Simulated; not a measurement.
# Simulated STM of Al(531), part 2 of 2

Wanted: filled- and empty-state images of Al(531).

Plane-wave DFT, PBE, built-in PAW (the session's first sound run).

So far, work function, upper face (eV): step 2 (relaxation) 4.14; step 3 (band densities for the images) 4.06.

## Step 5: Varying the input: efield.ramp_width = 0.04

Another changed input: it repeats the earlier run that gave the images with efield.ramp_width from 0.06 to 0.04; its output block differs too.

File input.yaml:

```yaml
crystal:
  lattice:
    - [4.96021673, 0.0, 0.0]
    - [-0.82670279, 4.89083965, 0.0]
    - [0.0, 0.0, 23.8457494633]
  atoms:
    - { symbol: Al, position: [0.77142857, 0.62857143, 0.3564576577] }
    - { symbol: Al, position: [0.02857143, 0.17142857, 0.3851661262] }
    - { symbol: Al, position: [0.28571429, 0.71428571, 0.4138745946] }
    - { symbol: Al, position: [0.5446627536, 0.2467262578, 0.4400593661] }
    - { symbol: Al, position: [0.8005570327, 0.7816370731, 0.4717343198] }
    - { symbol: Al, position: [0.0643561098, 0.3149028135, 0.4993550701] }
    - { symbol: Al, position: [0.3198430823, 0.8523922156, 0.5257390913] }
    - { symbol: Al, position: [0.5927947574, 0.3909846335, 0.5571680361] }
    - { symbol: Al, position: [0.8268123748, 0.9210629022, 0.5893399993] }
    - { symbol: Al, position: [0.1144635994, 0.4636527375, 0.6127647028] }
    - { symbol: Al, position: [0.3430795821, -0.00220532, 0.6361330713] }
kpoints:
  mp_grid: { grid: [12, 12, 1] }
hamiltonian:
  xc: pbe
scf:
  occupations: { method: fermi_dirac, width: 0.05 }
  convergence: { dr2_threshold: 1.0e-09 }
  n_extra_bands: 23
efield:
  axis: 3
  dipole_correction: true
  ramp_position: 0.97
  ramp_width: 0.04
output:
  band_densities: [{ e_range: [-0.4, 0] }, { e_range: [0, 0.4] }]
  write_potential: true
  write_density: true
  volumetric_format: npy
```

Run with:

```
$ dft run input.yaml --threads 2 --pin off --max-ram 3072MiB --backend cpu --events-out ev --progress --plain --runs-dir out
```

Wall time 90 s (2 threads of Arm Neoverse V2, shared host); peak memory 2 GiB.

Tip height over the top atom over a1 and a2. Constant current at the density 5.499e-05 e/Å^3, sample bias -0.4 V.

Values in Å, 12 rows by 16 columns, each cell a mean:
```
2.95 3.05 3.15 3.23 3.30 3.34 3.36 3.35 3.32 3.26 3.18 3.09 3.00 2.92 2.87 2.88
2.97 3.06 3.16 3.24 3.29 3.33 3.33 3.32 3.28 3.21 3.13 3.04 2.95 2.88 2.86 2.88
2.95 3.04 3.12 3.19 3.23 3.25 3.25 3.22 3.17 3.10 3.02 2.93 2.85 2.81 2.81 2.86
2.92 3.00 3.07 3.11 3.14 3.15 3.14 3.10 3.04 2.97 2.89 2.81 2.76 2.75 2.78 2.84
2.88 2.93 2.97 2.99 3.00 2.98 2.95 2.90 2.83 2.77 2.71 2.67 2.66 2.69 2.74 2.81
2.83 2.86 2.88 2.88 2.86 2.83 2.78 2.73 2.67 2.63 2.60 2.60 2.62 2.67 2.73 2.78
2.77 2.77 2.76 2.74 2.70 2.67 2.64 2.62 2.61 2.60 2.61 2.62 2.65 2.68 2.71 2.74
2.71 2.70 2.69 2.67 2.66 2.67 2.69 2.72 2.73 2.74 2.73 2.72 2.71 2.71 2.71 2.72
2.69 2.69 2.70 2.74 2.80 2.87 2.92 2.96 2.97 2.95 2.92 2.87 2.82 2.77 2.74 2.71
2.72 2.75 2.82 2.90 2.98 3.05 3.10 3.13 3.12 3.10 3.05 2.98 2.91 2.84 2.77 2.73
2.82 2.89 2.98 3.08 3.16 3.22 3.26 3.27 3.26 3.22 3.15 3.08 2.99 2.90 2.83 2.80
2.89 2.98 3.08 3.18 3.25 3.31 3.33 3.34 3.31 3.26 3.19 3.11 3.01 2.93 2.86 2.85
```
Columns: a1 from 0 to 0.944; rows upwards: a2 from 0 to 0.944.

Tip height over the top atom over a1 and a2. Constant current at the density 9.514e-05 e/Å^3, sample bias +0.4 V.

Values in Å, 12 rows by 16 columns, each cell a mean:
```
2.96 3.05 3.14 3.21 3.25 3.27 3.27 3.25 3.20 3.13 3.04 2.95 2.87 2.83 2.83 2.87
2.95 3.04 3.11 3.17 3.21 3.22 3.21 3.17 3.10 3.03 2.94 2.85 2.79 2.76 2.79 2.85
2.93 3.00 3.06 3.10 3.11 3.11 3.08 3.02 2.94 2.86 2.77 2.70 2.67 2.69 2.75 2.83
2.91 2.97 3.01 3.03 3.03 3.00 2.96 2.89 2.80 2.72 2.64 2.61 2.62 2.67 2.74 2.82
2.89 2.93 2.95 2.95 2.93 2.89 2.84 2.77 2.69 2.62 2.59 2.59 2.63 2.69 2.77 2.83
2.89 2.91 2.92 2.91 2.88 2.85 2.80 2.75 2.70 2.67 2.65 2.66 2.69 2.74 2.80 2.85
2.88 2.89 2.90 2.89 2.89 2.88 2.87 2.86 2.84 2.82 2.81 2.80 2.80 2.82 2.84 2.86
2.88 2.89 2.90 2.92 2.95 2.97 2.99 2.99 2.98 2.96 2.93 2.90 2.88 2.86 2.86 2.87
2.88 2.91 2.95 3.01 3.06 3.11 3.14 3.15 3.13 3.10 3.06 3.00 2.95 2.90 2.88 2.87
2.89 2.95 3.02 3.09 3.15 3.20 3.23 3.23 3.22 3.18 3.12 3.05 2.98 2.92 2.88 2.87
2.93 3.01 3.09 3.17 3.23 3.28 3.30 3.29 3.26 3.21 3.14 3.06 2.98 2.91 2.87 2.88
2.95 3.04 3.13 3.21 3.26 3.30 3.31 3.30 3.26 3.20 3.12 3.04 2.95 2.89 2.86 2.88
```
Columns: a1 from 0 to 0.944; rows upwards: a2 from 0 to 0.944.

| quantity | this run | earlier run | difference |
| --- | --- | --- | --- |
| work function, upper face (eV) | 4.059 | 4.059 | -8.6e-8 |
| work function, lower face (eV) | 4.094 | 4.094 | 7.8e-7 |
| dipole along the normal (e·Å) | 0.004626 | 0.004626 | 2.3e-7 |
| decay constant at -0.4 V (Å⁻¹) | 1.143 | 1.143 | 6.5e-8 |
| corrugation at -0.4 V, setpoint from 3 Å (Å) | 0.7955 | 0.7955 | 3.9e-8 |
| decay constant at +0.4 V (Å⁻¹) | 1.106 | 1.106 | 1.5e-5 |
| corrugation at +0.4 V, setpoint from 3 Å (Å) | 0.7485 | 0.7485 | 3.8e-7 |

Nothing in the table moves by 0.01 in its unit (for the dipole 0.5 % and 5e-5 e·Å).

## Step 6: What came out

| Property | Result |
| --- | --- |
| work function | 4.06 eV |
| filled states, sample bias -0.05 V, setpoint the mean density at 3 Å | corrugation 0.57 Å, highest over Al |
| filled states, sample bias -0.05 V, setpoint the mean density at 5 Å | corrugation 0.24 Å, highest 1.2 Å off the nearest upper atom (Al) |
| filled states, sample bias -0.4 V, setpoint the mean density at 3 Å | corrugation 0.80 Å, highest over Al |
| filled states, sample bias -0.4 V, setpoint the mean density at 5 Å | corrugation 0.44 Å, highest over Al |
| filled states, sample bias -1.2 V, setpoint the mean density at 3 Å | corrugation 0.94 Å, highest over Al |
| filled states, sample bias -1.2 V, setpoint the mean density at 5 Å | corrugation 0.42 Å, highest over Al |
| empty states, sample bias +0.05 V, setpoint the mean density at 3 Å | corrugation 0.73 Å, highest over Al |
| empty states, sample bias +0.05 V, setpoint the mean density at 5 Å | corrugation 0.35 Å, highest over Al |
| empty states, sample bias +0.4 V, setpoint the mean density at 3 Å | corrugation 0.75 Å, highest over Al |
| empty states, sample bias +0.4 V, setpoint the mean density at 5 Å | corrugation 0.31 Å, highest over Al |
| empty states, sample bias +1.2 V, setpoint the mean density at 3 Å | corrugation 0.98 Å, highest over Al |
| empty states, sample bias +1.2 V, setpoint the mean density at 5 Å | corrugation 0.43 Å, highest over Al |

**Reading.** The bright spots lie over Al or, by bias and height, over a site between the upper atoms in the filled states and over Al in the empty states, with corrugations from 0.24 to 0.98 Å. Between 3 and 5 Å the density falls as exp(−2κz) with κ from 1.00 to 1.18 Å⁻¹, so the current drops by a factor of 7.4 to 11 per ångström. On this stepped face the corrugation is mostly the profile of the step. Windows of 0.1 eV or less hold few states of the mesh, so their images are sensitive to sampling. The Tersoff-Hamann model takes an s-wave tip and leaves out forces between tip and sample. The in-plane cell was held at the value typed in, not relaxed.

[Logs are printed without paths, hosts, clocks, repeated set-up lines and the standing remarks that a program may print on its own settings, such as how far it seeks lower states.]

[Hosts, paths, dates, database ids (printed as entryN), source tags and the programs' standing remarks are cut or masked in the printed files.]
